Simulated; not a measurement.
# A breaking trace: O, between In atomic chains, part 3 of 4

When does the contact break, and what does it conduct before?

DFT PBE, plane waves, PAW; relaxation of a junction, electrodes held but for their tips (the session's first sound run).

So far. Step 5 (Transmission between the leads, displacement 0.3 Å): The transmission at the computed energy nearest the Fermi level is 0.438 and 0.401 for spin up and down, with 3 spin-up and 3 spin-down channels open in the lead. The lead's Hamiltonian steps by 120.8 meV, which the program calls too much for a lead. Step 6 (Relaxation of the scattering region, displacement 0.6 Å): The largest force component on a free atom ends at 0.022 eV/Å, under the limit of 0.07.

## (7) Transmission between the leads, displacement 0.6 Å

This step: DFT PBE, plane waves, PAW; transmission of a junction between electrodes.

The transmission is computed for this geometry in the same way.

Contents of input.yaml:

```yaml
crystal:
  lattice:
    - [7.0, 0.0, 0.0]
    - [0.0, 7.0, 0.0]
    - [0.0, 0.0, 35.902]
  atoms:
    - { symbol: In, position: [0.5, 0.5, 0.0], spin: -0.2 }
    - { symbol: In, position: [0.5, 0.5, 0.079382765], spin: -0.21 }
    - { symbol: In, position: [0.5, 0.5, 0.158765528] }
    - { symbol: In, position: [0.5, 0.5, 0.238148292], spin: 0.28 }
    - { symbol: In, position: [0.5, 0.5, 0.3172172504], spin: 0.36 }
    - { symbol: In, position: [0.5, 0.5, 0.4042730294] }
    - { symbol: O, position: [0.5, 0.5, 0.4602633646] }
    - { symbol: In, position: [0.5, 0.5, 0.5162694922] }
    - { symbol: In, position: [0.5, 0.5, 0.6033909513], spin: 0.35 }
    - { symbol: In, position: [0.5, 0.5, 0.682468943], spin: 0.29 }
    - { symbol: In, position: [0.5, 0.5, 0.761851707] }
    - { symbol: In, position: [0.5, 0.5, 0.841234472], spin: -0.21 }
    - { symbol: In, position: [0.5, 0.5, 0.920617235], spin: -0.2 }
magnetization:
  spin_polarized: true
kpoints:
  mp_grid: { grid: [1, 1, 3] }
scf:
  occupations: { method: fermi_dirac, width: 0.05 }
hamiltonian:
  xc: pbe
output:
  transmission:
    leads: [[12, 0]]
    e_range: [-0.5, 0.5]
    de: 0.05
    kmesh: [1, 1]
    reduced_basis: true
  write_potential: true
  write_density: true
  volumetric_format: npy
basis:
  ecutwfc: "340 eV"
```

The run is started by

```bash
dft run input.yaml --threads 4 --pin off --max-ram 16384MiB --backend cpu --events-out ev --progress --plain --runs-dir out
```

Numbers of over 12 decimals in the logs are rounded to 6 here.

Output:

```text
[...]
Crystal: 13 atoms, lattice volume = 1759.198 Å³
Basis set: ecut = 340 eV, 25095 PW (Γ)
Bands: 99, of which v1, the nominal top of the filled ones, is band 81 counted from 1 (80 counted from 0)
Symmetry: 8 space group operations
[...]
k-points: 2 of 3 (time reversal used)
[...]
Starting moments: Σ|m| = 2.1 μB on 8 of 13 sites
[...]
k-point 1 ↓: bands = [... 77 lower, -1.1185, -1.1185, -0.7815, -0.7815, -0.5129, -0.4856, -0.4856, -0.2542, ... 14 higher]
--- Transmission ---
  basis      : 349 plane waves across, 41 finite elements along
  points     : 1, standing for a mesh of 1 x 1
[...]
channels       : 3.000000e0 up, 3.000000e0 down
[...]
junction   : crystal 0 to crystal 0, -1.43 to 31.63 Å
    transmission   : 3.424006e-1 up, 3.130736e-1 down
[...]
[key lines of the parts left out:]
SCF converged after 51 iterations
Magnetization: 0.3616 μB (81.1808 up, 80.8192 down)
Free energy (F): -67726.366843 eV
Fermi energy:    -0.681936 eV
```

Run time: 77 s. Hardware: 4 threads of Arm Neoverse V2, shared host; peak memory 2.3 GiB; 3.7 min of CPU time.

Transmission against energy, zero at the Fermi level:

| energy (eV) | spin up | spin down |
| --- | --- | --- |
| -0.500 | 0.384 | 0.314 |
| -0.450 | 0.379 | 0.314 |
| -0.400 | 0.375 | 0.313 |
| -0.350 | 0.370 | 0.313 |
| -0.300 | 0.366 | 0.313 |
| -0.250 | 0.361 | 0.313 |
| -0.200 | 0.356 | 0.312 |
| -0.150 | 0.351 | 0.312 |
| -0.100 | 0.347 | 0.312 |
| -0.050 | 0.343 | 0.312 |
| 0.000 | 0.342 | 0.313 |
| 0.050 | 0.347 | 0.315 |
| 0.100 | 0.357 | 0.318 |
| 0.150 | 0.375 | 0.327 |
| 0.200 | 0.410 | 0.347 |
| 0.250 | 0.467 | 0.394 |
| 0.300 | 0.540 | 0.495 |
| 0.350 | 0.608 | 0.670 |
| 0.400 | 0.645 | 0.881 |
| 0.450 | 0.645 | 1.04 |
| 0.500 | 0.622 | 1.08 |

The transmission at the computed energy nearest the Fermi level is 0.342 and 0.313 for spin up and down, with 3 spin-up and 3 spin-down channels open in the lead. The lead's Hamiltonian steps by 121.3 meV, which the program calls too much for a lead.

## (8) Relaxing the junction, displacement 0.9 Å

This step: DFT PBE, plane waves, PAW; relaxation of a junction, electrodes held but for their tips.

The electrodes are moved to a displacement of 0.9 Å, starting from the last relaxed geometry, with the added length put in thirds behind each tip atom and into one gap between the tips; the free atoms then relax.

The cell differs from the one that the last finished run ended in (c 35.902 → 36.202 Å).

Contents of input.yaml:

```yaml
crystal:
  lattice:
    - [7.0, 0.0, 0.0]
    - [0.0, 7.0, 0.0]
    - [0.0, 0.0, 36.202]
  atoms:
    - { symbol: In, position: [0.5, 0.5, 0.0], spin: -0.19 }
    - { symbol: In, position: [0.5, 0.5, 0.078724933], spin: -0.2 }
    - { symbol: In, position: [0.5, 0.5, 0.157449864] }
    - { symbol: In, position: [0.5, 0.5, 0.236174796], spin: 0.31 }
    - { symbol: In, position: [0.5, 0.5, 0.314588523], spin: 0.36 }
    - { symbol: In, position: [0.5, 0.5, 0.403685164] }
    - { symbol: O, position: [0.5, 0.5, 0.459211516] }
    - { symbol: In, position: [0.5, 0.5, 0.517515809] }
    - { symbol: In, position: [0.5, 0.5, 0.606677585], spin: 0.35 }
    - { symbol: In, position: [0.5, 0.5, 0.68510027], spin: 0.31 }
    - { symbol: In, position: [0.5, 0.5, 0.763825203] }
    - { symbol: In, position: [0.5, 0.5, 0.842550136], spin: -0.2 }
    - { symbol: In, position: [0.5, 0.5, 0.921275067], spin: -0.19 }
magnetization:
  spin_polarized: true
kpoints:
  mp_grid: { grid: [1, 1, 1] }
scf:
  occupations: { method: fermi_dirac, width: 0.1 }
hamiltonian:
  xc: pbe
relax:
  constraints: [{ sites: [0, 1, 2, 3, 9, 10, 11, 12] }]
  f_tol: 0.07
  max_steps: 30
basis:
  ecutwfc: "340 eV"
```

Output:

```text
[...]
Crystal: 13 atoms, lattice volume = 1773.898 Å³
Basis set: ecut = 340 eV, 25305 PW (Γ), exchange–correlation on 90×90×450 points (8 copies of the dense FFT grid, shifted against one another)
Bands: 99, of which v1, the nominal top of the filled ones, is band 81 counted from 1 (80 counted from 0)
Symmetry: 8 space group operations
[...]
- { symbol: In, position: [0.5, 0.5, 0.315455] }
    - { symbol: In, position: [0.5, 0.5, 0.404928] }
    - { symbol: O, position: [0.5, 0.5, 0.460576] }
    - { symbol: In, position: [0.5, 0.5, 0.516170] }
    - { symbol: In, position: [0.5, 0.5, 0.605899] }
    - { symbol: In, position: [0.5, 0.5, 0.68510027] }
    - { symbol: In, position: [0.5, 0.5, 0.763825203] }
    - { symbol: In, position: [0.5, 0.5, 0.842550136] }
    - { symbol: In, position: [0.5, 0.5, 0.921275] }
[key lines of the parts left out:]
SCF converged after 6 iterations
Magnetization: 1.2049 μB (81.6025 up, 80.3975 down)
Free energy (F): -67726.772360 eV
Fermi energy:    -0.683741 eV
```

Elapsed: 23 s, on 4 threads; peak memory 1.4 GiB; 90 s of CPU time.

Relaxation path:

```
step  energy less that of the first step (eV)  largest force component (eV/Å)
   1                                   0.0000                          1.0199
   2                                  -0.0517                          0.3618
   3                                  -0.0550                          0.0422
   4                                  -0.0550                          0.0424
```

The run keeps the 8 symmetry operations that it works with, so distortions that break them were not tested.

The atoms that moved most (Å):

| atom | dx | dy | dz | length |
| --- | --- | --- | --- | --- |
| O7 | 0.000 | 0.000 | 0.049 | 0.049 |
| In8 | 0.000 | 0.000 | -0.049 | 0.049 |
| In6 | 0.000 | 0.000 | 0.045 | 0.045 |
| In5 | 0.000 | 0.000 | 0.031 | 0.031 |
| In9 | 0.000 | 0.000 | -0.028 | 0.028 |

The largest force component on a free atom ends at 0.042 eV/Å, under the limit of 0.07. The apex atoms end 4.03 Å apart, and their nearest bridge atoms lie at 2.01 Å (In–O) and 2.01 Å (In–O).

## (9) Transmission between the leads, displacement 0.9 Å

This step: DFT PBE, plane waves, PAW; transmission of a junction between electrodes.

The transmission is computed for this geometry in the same way.

Contents of input.yaml:

```yaml
crystal:
  lattice:
    - [7.0, 0.0, 0.0]
    - [0.0, 7.0, 0.0]
    - [0.0, 0.0, 36.202]
  atoms:
    - { symbol: In, position: [0.5, 0.5, 0.0], spin: -0.19 }
    - { symbol: In, position: [0.5, 0.5, 0.078724933], spin: -0.2 }
    - { symbol: In, position: [0.5, 0.5, 0.157449864] }
    - { symbol: In, position: [0.5, 0.5, 0.236174796], spin: 0.31 }
    - { symbol: In, position: [0.5, 0.5, 0.3154552198], spin: 0.35 }
    - { symbol: In, position: [0.5, 0.5, 0.4049283533] }
    - { symbol: O, position: [0.5, 0.5, 0.4605759885] }
    - { symbol: In, position: [0.5, 0.5, 0.5161696544] }
    - { symbol: In, position: [0.5, 0.5, 0.6058994843], spin: 0.35 }
    - { symbol: In, position: [0.5, 0.5, 0.68510027], spin: 0.31 }
    - { symbol: In, position: [0.5, 0.5, 0.763825203] }
    - { symbol: In, position: [0.5, 0.5, 0.842550136], spin: -0.2 }
    - { symbol: In, position: [0.5, 0.5, 0.921275067], spin: -0.19 }
magnetization:
  spin_polarized: true
kpoints:
  mp_grid: { grid: [1, 1, 3] }
scf:
  occupations: { method: fermi_dirac, width: 0.05 }
hamiltonian:
  xc: pbe
output:
  transmission:
    leads: [[12, 0]]
    e_range: [-0.5, 0.5]
    de: 0.05
    kmesh: [1, 1]
    reduced_basis: true
  write_potential: true
  write_density: true
  volumetric_format: npy
basis:
  ecutwfc: "340 eV"
```

Output:

```text
[...]
Crystal: 13 atoms, lattice volume = 1773.898 Å³
Basis set: ecut = 340 eV, 25305 PW (Γ)
Bands: 99, of which v1, the nominal top of the filled ones, is band 81 counted from 1 (80 counted from 0)
Symmetry: 8 space group operations
[...]
k-points: 2 of 3 (time reversal used)
[...]
Starting moments: Σ|m| = 2.1 μB on 8 of 13 sites
[...]
k-point 1 ↓: bands = [... 77 lower, -1.1083, -1.1083, -0.7625, -0.7625, -0.5603, -0.4649, -0.4649, -0.2425, ... 14 higher]
--- Transmission ---
  basis      : 349 plane waves across, 41 finite elements along
  points     : 1, standing for a mesh of 1 x 1
[...]
channels       : 3.000000e0 up, 3.000000e0 down
[...]
junction   : crystal 0 to crystal 0, -1.43 to 31.93 Å
    transmission   : 2.558712e-1 up, 2.329541e-1 down
[...]
[key lines of the parts left out:]
SCF converged after 54 iterations
Magnetization: 0.5379 μB (81.2689 up, 80.7311 down)
Free energy (F): -67726.447357 eV
Fermi energy:    -0.684223 eV
```

Run time: 77 s. Hardware: 4 threads; peak memory 2.4 GiB; 3.9 min of CPU time.

Transmission against energy, zero at the Fermi level:

```csv
energy (eV),spin up,spin down
-0.500,0.301,0.234
-0.450,0.296,0.233
-0.400,0.290,0.232
-0.350,0.284,0.232
-0.300,0.279,0.232
-0.250,0.274,0.231
-0.200,0.269,0.231
-0.150,0.265,0.231
-0.100,0.261,0.232
-0.050,0.257,0.232
0.000,0.256,0.233
0.050,0.260,0.234
0.100,0.269,0.237
0.150,0.286,0.243
0.200,0.315,0.256
0.250,0.358,0.288
0.300,0.412,0.361
0.350,0.459,0.500
0.400,0.487,0.684
0.450,0.491,0.833
0.500,0.482,0.891
```

The transmission at the computed energy nearest the Fermi level is 0.256 and 0.233 for spin up and down, with 3 spin-up and 3 spin-down channels open in the lead. The lead's Hamiltonian steps by 114.4 meV, which the program calls too much for a lead.

## (10) Relaxation of the scattering region, displacement 1.2 Å

This step: DFT PBE, plane waves, PAW; relaxation of a junction, electrodes held but for their tips.

The electrodes are moved to a displacement of 1.2 Å, starting from the last relaxed geometry, with the added length put in thirds behind each tip atom and into one gap between the tips; the free atoms then relax.

The cell differs from the one that the last finished run ended in (c 36.202 → 36.502 Å).

Contents of input.yaml:

```yaml
crystal:
  lattice:
    - [7.0, 0.0, 0.0]
    - [0.0, 7.0, 0.0]
    - [0.0, 0.0, 36.502]
  atoms:
    - { symbol: In, position: [0.5, 0.5, 0.0], spin: -0.19 }
    - { symbol: In, position: [0.5, 0.5, 0.078077914], spin: -0.19 }
    - { symbol: In, position: [0.5, 0.5, 0.156155826] }
    - { symbol: In, position: [0.5, 0.5, 0.23423374], spin: 0.33 }
    - { symbol: In, position: [0.5, 0.5, 0.312862579], spin: 0.35 }
    - { symbol: In, position: [0.5, 0.5, 0.404339933] }
    - { symbol: O, position: [0.5, 0.5, 0.459530216] }
    - { symbol: In, position: [0.5, 0.5, 0.517406548] }
    - { symbol: In, position: [0.5, 0.5, 0.609138489], spin: 0.35 }
    - { symbol: In, position: [0.5, 0.5, 0.687688345], spin: 0.33 }
    - { symbol: In, position: [0.5, 0.5, 0.765766259] }
    - { symbol: In, position: [0.5, 0.5, 0.843844174], spin: -0.19 }
    - { symbol: In, position: [0.5, 0.5, 0.921922086], spin: -0.19 }
magnetization:
  spin_polarized: true
kpoints:
  mp_grid: { grid: [1, 1, 1] }
scf:
  occupations: { method: fermi_dirac, width: 0.1 }
hamiltonian:
  xc: pbe
relax:
  constraints: [{ sites: [0, 1, 2, 3, 9, 10, 11, 12] }]
  f_tol: 0.07
  max_steps: 30
basis:
  ecutwfc: "340 eV"
```

Output:

```text
[...]
Crystal: 13 atoms, lattice volume = 1788.598 Å³
Basis set: ecut = 340 eV, 25513 PW (Γ), exchange–correlation on 90×90×450 points (8 copies of the dense FFT grid, shifted against one another)
Bands: 99, of which v1, the nominal top of the filled ones, is band 81 counted from 1 (80 counted from 0)
Symmetry: 8 space group operations
[...]
- { symbol: In, position: [0.500000, 0.500000, 0.405596] }
    - { symbol: O, position: [0.500000, 0.500000, 0.460898] }
    - { symbol: In, position: [0.500000, 0.500000, 0.516140] }
    - { symbol: In, position: [0.500000, 0.500000, 0.608617] }
    - { symbol: In, position: [0.500000, 0.500000, 0.687688345] }
    - { symbol: In, position: [0.500000, 0.500000, 0.765766259] }
    - { symbol: In, position: [0.500000, 0.500000, 0.843844174] }
    - { symbol: In, position: [0.500000, 0.500000, 0.921922] }
[key lines of the parts left out:]
SCF converged after 6 iterations
Magnetization: 1.3635 μB (81.6817 up, 80.3183 down)
Free energy (F): -67726.810347 eV
Fermi energy:    -0.684894 eV
```

The job ended after 24 s (4 threads; peak memory 1.4 GiB).

The largest force component on a free atom ends at 0.038 eV/Å, under the limit of 0.07. The apex atoms end 4.04 Å apart, and their nearest bridge atoms lie at 2.02 Å (In–O) and 2.02 Å (In–O).

## (11) The open system, displacement 1.2 Å

This step: DFT PBE, plane waves, PAW; transmission of a junction between electrodes.

The transmission is computed for this geometry in the same way.

Contents of input.yaml:

```yaml
crystal:
  lattice:
    - [7.0, 0.0, 0.0]
    - [0.0, 7.0, 0.0]
    - [0.0, 0.0, 36.502]
  atoms:
    - { symbol: In, position: [0.5, 0.5, 0.0], spin: -0.19 }
    - { symbol: In, position: [0.5, 0.5, 0.078077914], spin: -0.19 }
    - { symbol: In, position: [0.5, 0.5, 0.156155826] }
    - { symbol: In, position: [0.5, 0.5, 0.23423374], spin: 0.33 }
    - { symbol: In, position: [0.5, 0.5, 0.3134305062], spin: 0.35 }
    - { symbol: In, position: [0.5, 0.5, 0.4055959945] }
    - { symbol: O, position: [0.5, 0.5, 0.4608981848] }
    - { symbol: In, position: [0.5, 0.5, 0.5161395062] }
    - { symbol: In, position: [0.5, 0.5, 0.6086173312], spin: 0.35 }
    - { symbol: In, position: [0.5, 0.5, 0.687688345], spin: 0.33 }
    - { symbol: In, position: [0.5, 0.5, 0.765766259] }
    - { symbol: In, position: [0.5, 0.5, 0.843844174], spin: -0.19 }
    - { symbol: In, position: [0.5, 0.5, 0.921922086], spin: -0.19 }
magnetization:
  spin_polarized: true
kpoints:
  mp_grid: { grid: [1, 1, 3] }
scf:
  occupations: { method: fermi_dirac, width: 0.05 }
hamiltonian:
  xc: pbe
output:
  transmission:
    leads: [[12, 0]]
    e_range: [-0.5, 0.5]
    de: 0.05
    kmesh: [1, 1]
    reduced_basis: true
  write_potential: true
  write_density: true
  volumetric_format: npy
basis:
  ecutwfc: "340 eV"
```

Output:

```text
[...]
Crystal: 13 atoms, lattice volume = 1788.598 Å³
Basis set: ecut = 340 eV, 25513 PW (Γ)
Bands: 99, of which v1, the nominal top of the filled ones, is band 81 counted from 1 (80 counted from 0)
Symmetry: 8 space group operations
[...]
k-points: 2 of 3 (time reversal used)
[...]
Starting moments: Σ|m| = 2.12 μB on 8 of 13 sites
[...]
k-point 1 ↓: bands = [... 77 lower, -1.0849, -1.0849, -0.7345, -0.7345, -0.5833, -0.4395, -0.4395, -0.2294, ... 14 higher]
--- Transmission ---
  basis      : 349 plane waves across, 42 finite elements along
  points     : 1, standing for a mesh of 1 x 1
[...]
channels       : 3.000000e0 up, 3.000000e0 down
[...]
junction   : crystal 0 to crystal 0, 1.43 to 35.08 Å
    transmission   : 1.867130e-1 up, 1.696174e-1 down
[...]
[key lines of the parts left out:]
SCF converged after 50 iterations
Magnetization: 0.9296 μB (81.4648 up, 80.5352 down)
Free energy (F): -67726.513099 eV
Fermi energy:    -0.686727 eV
```

Elapsed: 80 s, on 4 threads; peak memory 2.4 GiB.

The transmission at the computed energy nearest the Fermi level is 0.187 and 0.170 for spin up and down, with 3 spin-up and 3 spin-down channels open in the lead. The lead's Hamiltonian steps by 93.6 meV, which the program calls too much for a lead.

## (12) Relaxing the junction, displacement 1.6 Å

This step: DFT PBE, plane waves, PAW; relaxation of a junction, electrodes held but for their tips.

The electrodes are moved to a displacement of 1.6 Å, starting from the last relaxed geometry, with the added length put in thirds behind each tip atom and into one gap between the tips; the free atoms then relax.

The cell differs from the one that the last finished run ended in (c 36.502 → 36.902 Å).

Contents of input.yaml:

```yaml
crystal:
  lattice:
    - [7.0, 0.0, 0.0]
    - [0.0, 7.0, 0.0]
    - [0.0, 0.0, 36.902]
  atoms:
    - { symbol: In, position: [0.5, 0.5, 0.0], spin: -0.19 }
    - { symbol: In, position: [0.5, 0.5, 0.077231587], spin: -0.17 }
    - { symbol: In, position: [0.5, 0.5, 0.154463172] }
    - { symbol: In, position: [0.5, 0.5, 0.231694758], spin: 0.35 }
    - { symbol: In, position: [0.5, 0.5, 0.31003307], spin: 0.35 }
    - { symbol: In, position: [0.5, 0.5, 0.404812702] }
    - { symbol: O, position: [0.5, 0.5, 0.459515443] }
    - { symbol: In, position: [0.5, 0.5, 0.517771149] }
    - { symbol: In, position: [0.5, 0.5, 0.612859732], spin: 0.35 }
    - { symbol: In, position: [0.5, 0.5, 0.691073654], spin: 0.35 }
    - { symbol: In, position: [0.5, 0.5, 0.768305241], spin: 0.06 }
    - { symbol: In, position: [0.5, 0.5, 0.845536828], spin: -0.17 }
    - { symbol: In, position: [0.5, 0.5, 0.922768413], spin: -0.19 }
magnetization:
  spin_polarized: true
kpoints:
  mp_grid: { grid: [1, 1, 1] }
scf:
  occupations: { method: fermi_dirac, width: 0.1 }
hamiltonian:
  xc: pbe
relax:
  constraints: [{ sites: [0, 1, 2, 3, 9, 10, 11, 12] }]
  f_tol: 0.07
  max_steps: 30
basis:
  ecutwfc: "340 eV"
```

Output:

```text
[...]
Crystal: 13 atoms, lattice volume = 1808.198 Å³
Basis set: ecut = 340 eV, 25835 PW (Γ), exchange–correlation on 90×90×450 points (8 copies of the dense FFT grid, shifted against one another)
Bands: 99, of which v1, the nominal top of the filled ones, is band 81 counted from 1 (80 counted from 0)
Symmetry: 8 space group operations
[...]
- { symbol: In, position: [0.5, 0.5, 0.310540] }
    - { symbol: In, position: [0.5, 0.5, 0.406604] }
    - { symbol: O, position: [0.5, 0.5, 0.461382] }
    - { symbol: In, position: [0.5, 0.5, 0.516056] }
    - { symbol: In, position: [0.5, 0.5, 0.612452] }
    - { symbol: In, position: [0.5, 0.5, 0.691073654] }
    - { symbol: In, position: [0.5, 0.5, 0.768305241] }
    - { symbol: In, position: [0.5, 0.5, 0.845536828] }
    - { symbol: In, position: [0.5, 0.5, 0.922768] }
[key lines of the parts left out:]
SCF converged after 6 iterations
Magnetization: 1.7062 μB (81.8531 up, 80.1469 down)
Free energy (F): -67726.848793 eV
Fermi energy:    -0.692973 eV
```

Wall time 25 s (4 threads); peak memory 1.4 GiB.

The largest force component on a free atom ends at 0.049 eV/Å, under the limit of 0.07. The apex atoms end 4.04 Å apart, and their nearest bridge atoms lie at 2.02 Å (In–O) and 2.02 Å (In–O).

(Continued in part 4 of 4.)

[Logs are printed without paths, hosts, clocks, repeated set-up lines and the standing remarks that a program may print on its own settings, such as how far it seeks lower states.]

[Hosts, paths, dates, database ids (printed as entryN), source tags and the programs' standing remarks are cut or masked in the printed files.]
